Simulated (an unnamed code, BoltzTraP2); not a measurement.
**Cs3SeI (invented, antiperovskite type): deformation potentials from strained cells**

What does a small strain do to the gap and valleys of Cs3SeI (invented, antiperovskite type)? The cell was relaxed beforehand at this level; its volume lies 25.4 % under that of the starting entry.

Calculated with the unnamed code; DFT LDA, scalar-relativistic, plane waves, PAW.

### 1. The starting structure

It takes space group Pm-3m (No. 221, cubic). Conventional cell: a = 6.621 Å, b = 6.621 Å, c = 6.621 Å, α = 90.00°, β = 90.00°, γ = 90.00°. I has 12 Cs at 4.68 Å nearest. Se has 6 Cs at 3.31 Å nearest. Nearest to Cs lie 2 Se at 3.31 Å and 8 Cs at 4.68 Å and 4 I at 4.68 Å. Farther neighbours and most contacts between anions are not listed.

### 2. Tighter thresholds

The runs that follow take small differences, which need a base closer to rest than an ordinary relaxation gives.

Input file input.yaml:

```yaml
crystal:
  lattice:
    - [6.6207438473, 0.0, 0.0]
    - [0.0, 6.6207438473, 0.0]
    - [0.0, 0.0, 6.6207438473]
  atoms:
    - { symbol: I, position: [0.0, 0.0, 0.0] }
    - { symbol: Se, position: [0.5, 0.5, 0.5] }
    - { symbol: Cs, position: [0.5, 0.5, 0.0] }
    - { symbol: Cs, position: [0.5, 0.0, 0.5] }
    - { symbol: Cs, position: [0.0, 0.5, 0.5] }
kpoints:
  mp_grid: { grid: [4, 4, 4] }
hamiltonian:
  xc: lda
scf:
  occupations: { method: fixed }
output:
  forces: true
  stress: true
  eigenvalues: true
relax:
  adjacent_minimum: "off"
  f_tol: 0.001
  max_steps: 60
  cell: { stress_tol: 0.01 }
```

Started as:

```bash
$ dft run input.yaml --threads 4 --pin off --max-ram 9216MiB --backend cpu --events-out ev --progress --plain --runs-dir out
```

Numbers of over 12 decimals in the logs are rounded to 6 here.

Log:

```text
Engine: dft, x86_64-unknown-linux-gnu
Pseudopotentials: kind: paw
Pseudopotential: I, paw, valence charge 17, recommended cutoff 420 eV (normal), I.paw
Pseudopotential: Se, paw, valence charge 16, recommended cutoff 420 eV (normal), Se.paw
Pseudopotential: Cs, paw, valence charge 9, recommended cutoff 420 eV (normal), Cs.paw
Functional definition: SPW92
  exchange = slater_x
  correlation = pw_c
[...]
cell:  # Å, volume = 290.2153 Å³
    - [6.6207438473, 0.0, 0.0]
    - [0.0, 6.6207438473, 0.0]
    - [0.0, 0.0, 6.6207438473]
  atoms:
    - { symbol: I, position: [0.0, 0.0, 0.0] }
    - { symbol: Se, position: [0.5, 0.5, 0.5] }
    - { symbol: Cs, position: [0.5, 0.5, 0.0] }
    - { symbol: Cs, position: [0.5, 0.0, 0.5] }
    - { symbol: Cs, position: [0.0, 0.5, 0.5] }
[key lines of the parts left out:]
SCF converged after 8 iterations
Free energy (F): -29259.267285 eV
Fermi energy:    3.525722 eV
P = ⅓ Tr σ = -0.0006 GPa (-0.006 kbar)
```

Elapsed: 4.5 s, on 4 threads of Intel Xeon Platinum 8259CL at 2.50GHz (Skylake/Cascade Lake), shared host; peak memory 0.73 GiB; 16 s of CPU time.

Little changed from the start: no atom moved by 0.005 Å and no cell edge by 0.1 %.

This step gave:

| Item | Value |
| --- | --- |
| free energy | -29259.2673 eV |
| pressure | -6.24e-4 GPa |
| energy per atom | -5851.8535 eV |
| volume per atom | 58.04 Å³ |
| VBM k | 0, 0, 0 |
| CBM k | 0, 0, 0 |
| gap on the ground-state mesh | 0.7628 eV |
| direct gap on the ground-state mesh | 0.7628 eV |

### 3. Effective masses

The curvature is taken from levels at small steps around each extremum, in 13 directions and at two step lengths.

input.yaml, the sections that differ from step 2:

```yaml
scf:
  occupations: { method: gaussian, width: 0.01 }
  n_extra_bands: 11
output:
  eigenvalues: true
  eigenstates:
    kpoints:
      - [0.0, 0.0, 0.0]
      - [0.008429793, 0.0, 0.0]
      - [0.0, 0.008429793, 0.0]
      - [0.0, 0.0, 0.008429793]
      - [0.005960764, 0.005960764, 0.0]
      - [0.005960764, -0.005960764, 0.0]
      - [0.005960764, 0.0, 0.005960764]
      - [0.005960764, 0.0, -0.005960764]
      [... 98 more points cut here ...]
checkpoint:
  read: start.run
  write: ck
  compress: false
  write_wavefunctions: false
  write_every: 100000
# crystal, kpoints, hamiltonian: as in step 2
# relax: removed
```

Log:

```text
[...]
Crystal: 5 atoms, lattice volume = 290.215 Å³
Basis set: ecut = 420 eV, 5695 PW (Γ)
Bands: 41, of which v1, the nominal top of the filled ones, is band 30 counted from 1 (29 counted from 0)
Symmetry: 48 space group operations
[...]
k-points: 10 of 64
[...]
--- Band table (eV; the first three rows and the last of 10) ---
  k-point 0: bands = [... 26 lower, 1.2347, 3.5257, 3.5257, 3.5257, 4.2885, 5.5726, 5.5726, 6.0845, ... 7 higher]
  k-point 1: bands = [... 26 lower, 1.2117, 2.8874, 3.4591, 3.4591, 4.7820, 5.8290, 5.8986, 6.2255, ... 7 higher]
  k-point 2: bands = [... 26 lower, 1.1891, 2.3708, 3.4004, 3.4004, 5.4930, 5.9231, 6.4251, 6.4428, ... 7 higher]
  k-point 9: bands = [... 26 lower, 1.1789, 2.1288, 2.1288, 2.1288, 6.0261, 6.3639, 6.3639, 6.3639, ... 7 higher]
[key lines of the parts left out:]
SCF converged after 3 iterations
Free energy (F): -29259.267285 eV
Fermi energy:    3.907171 eV
```

Run time: 13 s. Hardware: 4 threads; peak memory 1 GiB.

This step gave:

* gap: 0.7628 eV
* least direct gap at the extrema: 0.7628 eV

Principal masses from central differences at 0.008 and 0.03 1/Å; none where several bands meet, where no mass tensor could be fitted or where the gap at the point is too small for a parabola. Band extrema:

| band | point | k1 | k2 | k3 | valleys in the zone | degeneracy | E - E_VBM (eV) | direct gap there (eV) | m1 (m_e) | m2 (m_e) | m3 (m_e) | DOS mass of one valley (m_e) | conductivity mass (m_e) | non-parabolicity (1/eV) |
| --- | --- | --- | --- | --- | --- | --- | --- | --- | --- | --- | --- | --- | --- | --- |
| conduction | Γ | 0 | 0 | 0 | 1 | 1 | 0.7628 | 0.7628 | 0.321 | 0.321 | 0.321 | 0.321 | 0.321 | - |
| valence | Γ | 0 | 0 | 0 | 1 | 3 | 0 | 0.7628 | - | - | - | - | - | - |

The refined gap is 0.763 eV, within a few meV of the value on the ground-state mesh. The valence top is threefold here, which spin–orbit coupling would split.

### 4. Strained cell: uniform, +0.5 %

Uniform scaling of the cell gives the volume potentials and the stiffness against it.

The cell differs from the one that the last finished run ended in (a 6.621 → 6.654 Å, b 6.621 → 6.654 Å, c 6.621 → 6.654 Å).

Input file input.yaml:

```yaml
crystal:
  lattice:
    - [6.6538475665, 0.0, 0.0]
    - [0.0, 6.6538475665, 0.0]
    - [0.0, 0.0, 6.6538475665]
  atoms:
    - { symbol: I, position: [0.0, 0.0, 0.0] }
    - { symbol: Se, position: [0.5, 0.5, 0.5] }
    - { symbol: Cs, position: [0.5, 0.5, 0.0] }
    - { symbol: Cs, position: [0.5, 0.0, 0.5] }
    - { symbol: Cs, position: [0.0, 0.5, 0.5] }
kpoints:
  mp_grid: { grid: [4, 4, 4] }
hamiltonian:
  xc: lda
scf:
  occupations: { method: gaussian, width: 0.01 }
  n_extra_bands: 9
output:
  forces: true
  stress: true
  eigenvalues: true
  eigenstates: { kpoints: [[0.0, 0.0, 0.0], [0.0, 0.0, 0.0]] }
  write_potential: true
  volumetric_format: npy
```

Log:

```text
[...]
Crystal: 5 atoms, lattice volume = 294.590 Å³
Basis set: ecut = 420 eV, 5743 PW (Γ)
Bands: 39, of which v1, the nominal top of the filled ones, is band 30 counted from 1 (29 counted from 0)
Symmetry: 48 space group operations
[...]
k-points: 10 of 64
[...]
k-point 0: bands = [... 26 lower, 1.1537, 3.3998, 3.3998, 3.3998, 4.1801, 5.4814, 5.4814, 5.9947, ... 5 higher]
  k-point 1: bands = [... 26 lower, 1.1320, 2.7805, 3.3355, 3.3355, 4.6672, 5.7281, 5.8027, 6.1339, ... 5 higher]
  k-point 2: bands = [... 26 lower, 1.1107, 2.2800, 3.2785, 3.2785, 5.3775, 5.7935, 6.3230, 6.3481, ... 5 higher]
  k-point 9: bands = [... 26 lower, 1.0985, 2.0470, 2.0470, 2.0470, 5.9222, 6.2535, 6.2535, 6.2535, ... 5 higher]
[key lines of the parts left out:]
SCF converged after 8 iterations
Free energy (F): -29259.265159 eV
Fermi energy:    3.790021 eV
P = ⅓ Tr σ = -0.1528 GPa (-1.528 kbar)
```

The job ended after 2.9 s (4 threads; peak memory 0.73 GiB).

From the run's Fermi level; bands 1 to 30 are filled. Levels at the listed points:

| k1 | k2 | k3 | band 28 (eV) | band 29 (eV) | band 30 (eV) | band 31 (eV) | band 32 (eV) | band 33 (eV) |
| --- | --- | --- | --- | --- | --- | --- | --- | --- |
| 0 | 0 | 0 | -0.3902 | -0.3902 | -0.3902 | 0.39 | 1.691 | 1.691 |
| 0 | 0 | 0 | -0.3902 | -0.3902 | -0.3902 | 0.39 | 1.691 | 1.691 |

The pressure is -0.15 GPa.

The run ends at a pressure of -0.15 GPa.

### 5. Strained cell: uniform, -0.5 %

The same strain reversed: the difference of the two runs gives the linear term.

The cell differs from the one that the last finished run ended in (a 6.654 → 6.588 Å, b 6.654 → 6.588 Å, c 6.654 → 6.588 Å).

input.yaml, as its differences from that of step 4:

```diff
@@ -2,5 +2,5 @@
   lattice:
-    - [6.6538475665, 0.0, 0.0]
-    - [0.0, 6.6538475665, 0.0]
-    - [0.0, 0.0, 6.6538475665]
+    - [6.5876401281, 0.0, 0.0]
+    - [0.0, 6.5876401281, 0.0]
+    - [0.0, 0.0, 6.5876401281]
   atoms:
```

Log:

```text
[...]
Crystal: 5 atoms, lattice volume = 285.884 Å³
Basis set: ecut = 420 eV, 5575 PW (Γ)
Bands: 39, of which v1, the nominal top of the filled ones, is band 30 counted from 1 (29 counted from 0)
Symmetry: 48 space group operations
[...]
k-points: 10 of 64
[...]
k-point 0: bands = [... 26 lower, 1.3178, 3.6550, 3.6550, 3.6550, 4.3993, 5.6651, 5.6651, 6.1758, ... 5 higher]
  k-point 1: bands = [... 26 lower, 1.2934, 2.9971, 3.5861, 3.5861, 4.8993, 5.9313, 5.9959, 6.3187, ... 5 higher]
  k-point 2: bands = [... 26 lower, 1.2696, 2.4639, 3.5257, 3.5257, 5.6109, 6.0548, 6.5288, 6.5392, ... 5 higher]
  k-point 9: bands = [... 26 lower, 1.2616, 2.2125, 2.2125, 2.2125, 6.1322, 6.4762, 6.4762, 6.4762, ... 5 higher]
[key lines of the parts left out:]
SCF converged after 8 iterations
Free energy (F): -29259.265105 eV
Fermi energy:    4.027228 eV
P = ⅓ Tr σ = 0.1634 GPa (1.634 kbar)
```

Wall time 2.9 s (4 threads); peak memory 0.7 GiB; 9.9 s of CPU time.

From the run's Fermi level; bands 1 to 30 are filled. Levels at the listed points:

```
k1  k2  k3  band 28 (eV)  band 29 (eV)  band 30 (eV)  band 31 (eV)  band 32 (eV)  band 33 (eV)
 0   0   0       -0.3722       -0.3722       -0.3722         0.372         1.638         1.638
 0   0   0       -0.3722       -0.3722       -0.3722         0.372         1.638         1.638
```

The pressure is 0.16 GPa.

The run ends at a pressure of 0.16 GPa.

### 6. Strained cell: along z, +0.5 %

A stretch along z lowers the symmetry: it can split degenerate edges and shift valleys on the z axis against those on x and y.

The cell differs from the one that the last finished run ended in (a 6.588 → 6.621 Å, b 6.588 → 6.621 Å, c 6.588 → 6.654 Å).

input.yaml, as its differences from that of step 5:

```diff
@@ -2,5 +2,5 @@
   lattice:
-    - [6.5876401281, 0.0, 0.0]
-    - [0.0, 6.5876401281, 0.0]
-    - [0.0, 0.0, 6.5876401281]
+    - [6.6207438473, 0.0, 0.0]
+    - [0.0, 6.6207438473, 0.0]
+    - [0.0, 0.0, 6.6538475665]
   atoms:
```

Log:

```text
[...]
Crystal: 5 atoms, lattice volume = 291.666 Å³
Basis set: ecut = 420 eV, 5703 PW (Γ)
Bands: 39, of which v1, the nominal top of the filled ones, is band 30 counted from 1 (29 counted from 0)
Symmetry: 16 space group operations
[...]
k-points: 18 of 64
[...]
k-point 0: bands = [... 26 lower, 1.2082, 3.4624, 3.4942, 3.4942, 4.2520, 5.5373, 5.5466, 6.0518, ... 5 higher]
  k-point 1: bands = [... 26 lower, 1.1860, 2.8436, 3.4301, 3.4301, 4.7420, 5.7861, 5.8674, 6.1984, ... 5 higher]
  k-point 2: bands = [... 26 lower, 1.1642, 2.3435, 3.3736, 3.3736, 5.4521, 5.8655, 6.3847, 6.4105, ... 5 higher]
  k-point 17: bands = [... 26 lower, 1.1527, 2.1007, 2.1017, 2.1017, 5.9912, 6.3199, 6.3199, 6.3407, ... 5 higher]
[key lines of the parts left out:]
SCF converged after 8 iterations
Free energy (F): -29259.266603 eV
Fermi energy:    3.873152 eV
P = ⅓ Tr σ = -0.0518 GPa (-0.518 kbar)
```

Run time: 4.4 s. Hardware: 4 threads; peak memory 0.77 GiB.

From the run's Fermi level; bands 1 to 30 are filled. Levels at the listed points:

```csv
k1,k2,k3,band 28 (eV),band 29 (eV),band 30 (eV),band 31 (eV),band 32 (eV),band 33 (eV)
0,0,0,-0.4108,-0.379,-0.379,0.3789,1.664,1.673
0,0,0,-0.4108,-0.379,-0.379,0.3789,1.664,1.673
```

At this level the gap is 0.76 eV on the k-mesh of the self-consistent run, which can miss the band edges.

### 7. Strained cell: along z, -0.5 %

The same strain reversed: the difference of the two runs gives the linear term.

The cell differs from the one that the last finished run ended in (c 6.654 → 6.588 Å).

input.yaml, as its differences from that of step 6:

```diff
@@ -4,3 +4,3 @@
     - [0.0, 6.6207438473, 0.0]
-    - [0.0, 0.0, 6.6538475665]
+    - [0.0, 0.0, 6.5876401281]
   atoms:
```

Log:

```text
[...]
Crystal: 5 atoms, lattice volume = 288.764 Å³
Basis set: ecut = 420 eV, 5639 PW (Γ)
Bands: 39, of which v1, the nominal top of the filled ones, is band 30 counted from 1 (29 counted from 0)
Symmetry: 16 space group operations
[...]
k-points: 18 of 64
[...]
k-point 0: bands = [... 26 lower, 1.2637, 3.5576, 3.5576, 3.5908, 4.3251, 5.5986, 5.6078, 6.1092, ... 5 higher]
  k-point 1: bands = [... 26 lower, 1.2376, 2.9323, 3.4883, 3.4883, 4.8222, 5.8720, 5.9298, 6.2528, ... 5 higher]
  k-point 2: bands = [... 26 lower, 1.2143, 2.3987, 3.4275, 3.4275, 5.5341, 5.9811, 6.4655, 6.4754, ... 5 higher]
  k-point 17: bands = [... 26 lower, 1.2067, 2.1561, 2.1561, 2.1574, 6.0612, 6.3871, 6.4081, 6.4081, ... 5 higher]
[key lines of the parts left out:]
SCF converged after 8 iterations
Free energy (F): -29259.266587 eV
Fermi energy:    3.957947 eV
P = ⅓ Tr σ = 0.0536 GPa (0.536 kbar)
```

Elapsed: 4.3 s, on 4 threads; peak memory 0.77 GiB; 16 s of CPU time.

From the run's Fermi level; bands 1 to 30 are filled. Levels at the listed points:

```
k1  k2  k3  band 28 (eV)  band 29 (eV)  band 30 (eV)  band 31 (eV)  band 32 (eV)  band 33 (eV)
 0   0   0       -0.4004       -0.4004       -0.3671        0.3671         1.641          1.65
 0   0   0       -0.4004       -0.4004       -0.3671        0.3671         1.641          1.65
```

The run ends at a pressure of 0.05 GPa.

### 8. Strained cell: shear along [111], +0.5 %

A shear along [111] gives the trigonal potential and C44.

The cell differs from the one that the last finished run ended in (c 6.588 → 6.621 Å, α 90.0 → 89.4°, β 90.0 → 89.4°, γ 90.0 → 89.4°).

input.yaml, as its differences from that of step 7:

```diff
@@ -2,5 +2,5 @@
   lattice:
-    - [6.6207438473, 0.0, 0.0]
-    - [0.0, 6.6207438473, 0.0]
-    - [0.0, 0.0, 6.5876401281]
+    - [6.6207438473, 0.0331037192, 0.0331037192]
+    - [0.0331037192, 6.6207438473, 0.0331037192]
+    - [0.0331037192, 0.0331037192, 6.6207438473]
   atoms:
```

Log:

```text
[...]
Crystal: 5 atoms, lattice volume = 290.194 Å³
Basis set: ecut = 420 eV, 5653 PW (Γ)
Bands: 39, of which v1, the nominal top of the filled ones, is band 30 counted from 1 (29 counted from 0)
Symmetry: 12 space group operations
[...]
k-points: 13 of 64
[...]
k-point 0: bands = [... 26 lower, 1.2361, 3.5233, 3.5233, 3.5324, 4.2887, 5.5729, 5.5729, 6.0684, ... 5 higher]
  k-point 1: bands = [... 26 lower, 1.2134, 2.8881, 3.4563, 3.4630, 4.7823, 5.8292, 5.8989, 6.2254, ... 5 higher]
  k-point 2: bands = [... 26 lower, 1.1911, 2.3717, 3.3974, 3.4046, 5.4935, 5.9227, 6.4255, 6.4432, ... 5 higher]
  k-point 12: bands = [... 26 lower, 1.1813, 2.1168, 2.1361, 2.1361, 6.0251, 6.3155, 6.3899, 6.3899, ... 5 higher]
[key lines of the parts left out:]
SCF converged after 8 iterations
Free energy (F): -29259.266993 eV
Fermi energy:    3.910545 eV
P = ⅓ Tr σ = -0.0010 GPa (-0.010 kbar)
```

Wall time 3.5 s (4 threads); peak memory 0.75 GiB.

From the run's Fermi level; bands 1 to 30 are filled. Levels at the listed points:

| k1 | k2 | k3 | band 28 (eV) | band 29 (eV) | band 30 (eV) | band 31 (eV) | band 32 (eV) | band 33 (eV) |
| --- | --- | --- | --- | --- | --- | --- | --- | --- |
| 0 | 0 | 0 | -0.3873 | -0.3873 | -0.3782 | 0.3782 | 1.662 | 1.662 |
| 0 | 0 | 0 | -0.3873 | -0.3873 | -0.3782 | 0.3782 | 1.662 | 1.662 |

The run ends at a pressure of 0.00 GPa.

(Continued in part 2 of 2.)

[Launcher and loader lines and one remark on files are left out of these logs.]

[Logs are printed without paths, hosts, clocks, repeated set-up lines and the standing remarks that a program may print on its own settings, such as how far it seeks lower states.]

[Hosts, paths, dates, database ids (printed as entryN), source tags and the programs' standing remarks are cut or masked in the printed files.]
